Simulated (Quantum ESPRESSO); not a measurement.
# Mg3ZnO4 (ordered alloy, x = 0.25, cubic ordering, run in its primitive cell, cell built by hand): band edges, effective masses and transport, part 4 of 6

How do electrons and holes move in Mg3ZnO4 (ordered alloy, x = 0.25, cubic ordering, run in its primitive cell, cell built by hand)? Find the band edges, their curvature and the transport coefficients against doping.

Quantum ESPRESSO 7.5; DFT PBEsol, scalar-relativistic, plane waves, GBRV ultrasoft pseudopotentials.

So far, gap on the ground-state mesh (eV): step 2 (a first look on a coarse mesh) 2.24; step 3 (relaxation) 2.24. The relaxed cell has a = 4.230 Å (conventional setting).

The structure was built from a prototype and need not be the compound's stable phase.

## 5. Bands over the whole zone

A mesh of 12×12×12 points at fixed density shows where the extrema lie and feeds the interpolation.

The input, nscf.in:

```
 &control
  verbosity = 'high'
    calculation='nscf',
    prefix='x',
    outdir='./tmp',
    pseudo_dir='./pseudo',
 /
 &system
  nbnd = 51
    ibrav=0,
    nat=8,
    ntyp=3,
    ecutwfc=45.0,
    ecutrho=270.0,
    occupations='fixed',
 /
 &electrons
  diago_full_acc = .true.
  diago_thr_init = 1.0d-9
    conv_thr=1.0d-12,
    mixing_beta=0.7,
    electron_maxstep=100,
 /
ATOMIC_SPECIES
 Zn     65.3800  Zn.upf
 Mg     24.3050  Mg.upf
 O      15.9990  O.upf
CELL_PARAMETERS angstrom
     4.229553658    0.000000000    0.000000000
     0.000000000    4.229553658    0.000000000
     0.000000000    0.000000000    4.229553658
ATOMIC_POSITIONS crystal
 Zn     0.000000000   0.000000000   0.000000000
 Mg     0.000000000   0.500000000   0.500000000
 Mg     0.500000000   0.000000000   0.500000000
 Mg     0.500000000   0.500000000   0.000000000
 O      0.500000000   0.500000000   0.500000000
 O      0.500000000   0.000000000   0.000000000
 O      0.000000000   0.500000000   0.000000000
 O      0.000000000   0.000000000   0.500000000
K_POINTS automatic
 12 12 12 0 0 0
```

Run with:

```sh
$ OMP_NUM_THREADS=1 mpirun -n 8 pw.x -nk 8 -in nscf.in > nscf.out
```

Output:

```text
[banner, memory and clock lines left out]
Program PWSCF v.7.5

     Atomic positions and unit cell read from directory:
     ./tmp/x.save/

     Message from routine setup:
     using ibrav=0 with symmetry is DISCOURAGED, use correct ibrav instead

     G-vector sticks info

     bravais-lattice index     =            0
     lattice parameter (alat)  =       7.9927  a.u.
     unit-cell volume          =     510.5993 (a.u.)^3
     number of atoms/cell      =            8
     number of atomic types    =            3
     number of electrons       =        74.00
     number of Kohn-Sham states=           51
     kinetic-energy cutoff     =      45.0000  Ry
     charge density cutoff     =     270.0000  Ry
     Exchange-correlation= SLA  PW   PSX  PSC
                           (   1   4  10   8   0   0   0)

     celldm(1)=   7.992698  celldm(2)=   0.000000  celldm(3)=   0.000000
     celldm(4)=   0.000000  celldm(5)=   0.000000  celldm(6)=   0.000000

     crystal axes: (cart. coord. in units of alat)
               a(1) = (   1.000000   0.000000   0.000000 )
               a(2) = (   0.000000   1.000000   0.000000 )
               a(3) = (   0.000000   0.000000   1.000000 )

     reciprocal axes: (cart. coord. in units 2 pi/alat)
               b(1) = (  1.000000  0.000000  0.000000 )
               b(2) = (  0.000000  1.000000  0.000000 )
               b(3) = (  0.000000  0.000000  1.000000 )

     PseudoPot. # 1 for Zn read from file:
     ./pseudo/Zn.upf
     Pseudo is Ultrasoft, Zval = 20.0
     Using radial grid of  943 points,  6 beta functions with:
                l(1) =   0
                l(2) =   0
                l(3) =   1
                l(4) =   1
                l(5) =   2
                l(6) =   2
     Q(r) pseudized with  8 coefficients,  rinner =    1.100   1.100   1.100
                                                       1.100   1.100

     PseudoPot. # 2 for Mg read from file:
     ./pseudo/Mg.upf
     Pseudo is Ultrasoft, Zval = 10.0
     Using radial grid of  821 points,  7 beta functions with:
                l(1) =   0
                l(2) =   0
                l(3) =   0
                l(4) =   1
                l(5) =   1
                l(6) =   2
                l(7) =   2
     Q(r) pseudized with  8 coefficients,  rinner =    1.200   1.200   1.200
                                                       1.200   1.200

     PseudoPot. # 3 for O  read from file:
     ./pseudo/O.upf
     Pseudo is Ultrasoft + core correction, Zval =  6.0
     Using radial grid of  737 points,  5 beta functions with:
                l(1) =   0
                l(2) =   0
                l(3) =   1
                l(4) =   1
                l(5) =   2
     Q(r) pseudized with  8 coefficients,  rinner =    0.900   0.900   0.900
                                                       0.900   0.900

     atomic species   valence    mass     pseudopotential
     Zn               20.00    65.38000     Zn( 1.00)
     Mg               10.00    24.30500     Mg( 1.00)
     O                 6.00    15.99900     O ( 1.00)

     48 Sym. Ops., with inversion, found

   Cartesian axes

     site n.     atom                  positions (alat units)
         1        Zn     tau(   1) = (   0.0000000   0.0000000   0.0000000  )
         2        Mg     tau(   2) = (   0.0000000   0.5000000   0.5000000  )
         3        Mg     tau(   3) = (   0.5000000   0.0000000   0.5000000  )
         4        Mg     tau(   4) = (   0.5000000   0.5000000   0.0000000  )
         5        O      tau(   5) = (   0.5000000   0.5000000   0.5000000  )
         6        O      tau(   6) = (   0.5000000   0.0000000   0.0000000  )
         7        O      tau(   7) = (   0.0000000   0.5000000   0.0000000  )
         8        O      tau(   8) = (   0.0000000   0.0000000   0.5000000  )

   Crystallographic axes

     site n.     atom                  positions (cryst. coord.)
         1        Zn     tau(   1) = (  0.0000000  0.0000000  0.0000000  )
         2        Mg     tau(   2) = (  0.0000000  0.5000000  0.5000000  )
         3        Mg     tau(   3) = (  0.5000000  0.0000000  0.5000000  )
         4        Mg     tau(   4) = (  0.5000000  0.5000000  0.0000000  )
         5        O      tau(   5) = (  0.5000000  0.5000000  0.5000000  )
         6        O      tau(   6) = (  0.5000000  0.0000000  0.0000000  )
         7        O      tau(   7) = (  0.0000000  0.5000000  0.0000000  )
         8        O      tau(   8) = (  0.0000000  0.0000000  0.5000000  )

     number of k points=    84
                       cart. coord. in units 2pi/alat
        k(    1) = (   0.0000000   0.0000000   0.0000000), wk =   0.0011574
        k(    2) = (   0.0000000   0.0000000   0.0833333), wk =   0.0069444
        k(    3) = (   0.0000000   0.0000000   0.1666667), wk =   0.0069444
        k(    4) = (   0.0000000   0.0000000   0.2500000), wk =   0.0069444
        k(    5) = (   0.0000000   0.0000000   0.3333333), wk =   0.0069444
        k(    6) = (   0.0000000   0.0000000   0.4166667), wk =   0.0069444
        [...]

                       cryst. coord.
        k(    1) = (   0.0000000   0.0000000   0.0000000), wk =   0.0011574
        k(    2) = (   0.0000000   0.0000000   0.0833333), wk =   0.0069444
        k(    3) = (   0.0000000   0.0000000   0.1666667), wk =   0.0069444
        k(    4) = (   0.0000000   0.0000000   0.2500000), wk =   0.0069444
        k(    5) = (   0.0000000   0.0000000   0.3333333), wk =   0.0069444
        k(    6) = (   0.0000000   0.0000000   0.4166667), wk =   0.0069444
        [...]

     Dense  grid:    38161 G-vectors     FFT dimensions: (  45,  45,  45)

     Smooth grid:    20815 G-vectors     FFT dimensions: (  36,  36,  36)

     Dynamical RAM for                 wfc:       2.03 MB

     Dynamical RAM for     wfc (w. buffer):       2.03 MB

     Dynamical RAM for           str. fact:       1.75 MB

     Dynamical RAM for           local pot:       0.00 MB

     Dynamical RAM for          nlocal pot:       5.04 MB

     Dynamical RAM for                qrad:       5.28 MB

     Dynamical RAM for          rho,v,vnew:       3.83 MB

     Dynamical RAM for           G-vectors:       2.34 MB

     Dynamical RAM for          h,s,v(r/c):       0.48 MB

     Dynamical RAM for          <psi|beta>:       0.10 MB

     Dynamical RAM for                 psi:       4.05 MB

     Dynamical RAM for                hpsi:       4.05 MB

     Dynamical RAM for                spsi:       4.05 MB

     Dynamical RAM for      wfcinit/wfcrot:       4.11 MB

     Dynamical RAM for           addusdens:      15.72 MB

     Check: negative core charge=   -0.000003

     The potential is recalculated from file :
     ./tmp/x.save/charge-density

     Starting wfcs are   44 randomized atomic wfcs +    7 random wfcs

     Band Structure Calculation
     Davidson diagonalization with overlap

     Computing kpt #:     1  of    11 on this pool

     Computing kpt #:     2  of    11 on this pool

     Computing kpt #:     3  of    11 on this pool

     Computing kpt #:     4  of    11 on this pool

     Computing kpt #:     5  of    11 on this pool

     Computing kpt #:     6  of    11 on this pool

     Computing kpt #:     7  of    11 on this pool

     Computing kpt #:     8  of    11 on this pool

     Computing kpt #:     9  of    11 on this pool

     Computing kpt #:    10  of    11 on this pool

     Computing kpt #:    11  of    11 on this pool

     ethr =  1.00E-09,  avg # of iterations = 24.8

     End of band structure calculation

          k = 0.0000 0.0000 0.0000 (  2553 PWs)   bands (ev):

  -113.8181 -68.1807 -68.1807 -68.1807 -63.3961 -63.3876 -63.3876 -30.3976
   -30.3976 -30.3976 -30.3664 -30.3664 -30.3664 -30.3469 -30.3469 -30.3469
    -8.7446  -7.2160  -7.2160  -7.0670   4.2390   4.2390   4.2390   4.6848
     4.6848   4.6848   5.1249   5.1249   6.9561   6.9561   6.9561   7.1306
     7.1306   7.1306   8.4393   8.4393   8.4393  11.8280  15.5662  18.2047
    18.2047  18.2047  18.3441  18.3441  21.0809  21.0809  21.0809  24.9722
    24.9722  24.9722  26.1863

          k = 0.0000 0.0000 0.0833 (  2569 PWs)   bands (ev):

  -113.8181 -68.1808 -68.1807 -68.1807 -63.3959 -63.3877 -63.3876 -30.3971
   -30.3971 -30.3969 -30.3666 -30.3666 -30.3666 -30.3479 -30.3473 -30.3473
    -8.7183  -7.2322  -7.2119  -7.0710   4.1845   4.2424   4.2424   4.6852
     4.7022   4.7022   5.1250   5.1351   6.9284   6.9284   6.9801   7.1010
     7.1329   7.1329   8.2901   8.4160   8.4160  12.0315  15.6715  18.2541
    18.2840  18.2840  18.3692  18.4498  21.0541  21.0541  21.0709  24.5002
    24.9595  24.9595  25.9589

          k = 0.0000 0.0000 0.1667 (  2605 PWs)   bands (ev):

  -113.8181 -68.1809 -68.1808 -68.1808 -63.3956 -63.3881 -63.3876 -30.3957
   -30.3957 -30.3948 -30.3670 -30.3670 -30.3670 -30.3509 -30.3483 -30.3483
    -8.6413  -7.2924  -7.2006  -7.0715   4.0396   4.2484   4.2484   4.6862
     4.7589   4.7589   5.1252   5.1777   6.8135   6.8135   7.0213   7.0360
[...]
24.9451  24.9451  25.3485

          k = 0.0000 0.0000 0.2500 (  2609 PWs)   bands (ev):

[...]
7.2716   7.2716   7.4868   8.2488   8.2488  13.2681  16.3388  18.4182
    18.6426  18.8271  18.8271  19.2143  20.8498  20.8498  21.2536  22.6775
    24.5134  24.9629  24.9629

     [... levels at further points cut ...]
          k =-0.5000-0.5000-0.5000 (  2608 PWs)   bands (ev):

  -113.8181 -68.1808 -68.1808 -68.1808 -63.3904 -63.3904 -63.3904 -30.4227
   -30.3974 -30.3974 -30.3974 -30.3469 -30.3469 -30.3467 -30.3467 -30.3467
    -7.4105  -7.4105  -7.4105  -7.2254   2.6664   3.2481   3.2481   3.2481
     3.6951   3.6951   5.4678   5.4678   5.4678   7.8229   7.8229   7.8229
     8.0676   8.0676   8.0676   9.5871   9.5871  15.7152  15.7152  15.7152
    16.2601  18.9563  21.0435  21.0435  21.0435  23.2466  23.2466  23.2466
    24.5965  24.5965  24.5965

     highest occupied, lowest unoccupied level (ev):     9.5879   11.8280

     XML data file, pseudopotentials, collected wavefunctions
```

Run time: 24 s. Hardware: 8 MPI ranks of Arm Neoverse N1, shared host; peak memory 0.08 GiB; 3.2 min of CPU time.

Numbers from this step:

```yaml
gap_on_the_band_mesh: 2.240 eV
```

(Continued in part 5 of 6.)

[Launcher and loader lines and one remark on files are left out of these logs.]

[Logs are printed without paths, hosts, clocks, repeated set-up lines and the standing remarks that a program may print on its own settings, such as how far it seeks lower states.]

[Hosts, paths, dates, database ids (printed as entryN), source tags and the programs' standing remarks are cut or masked in the printed files.]
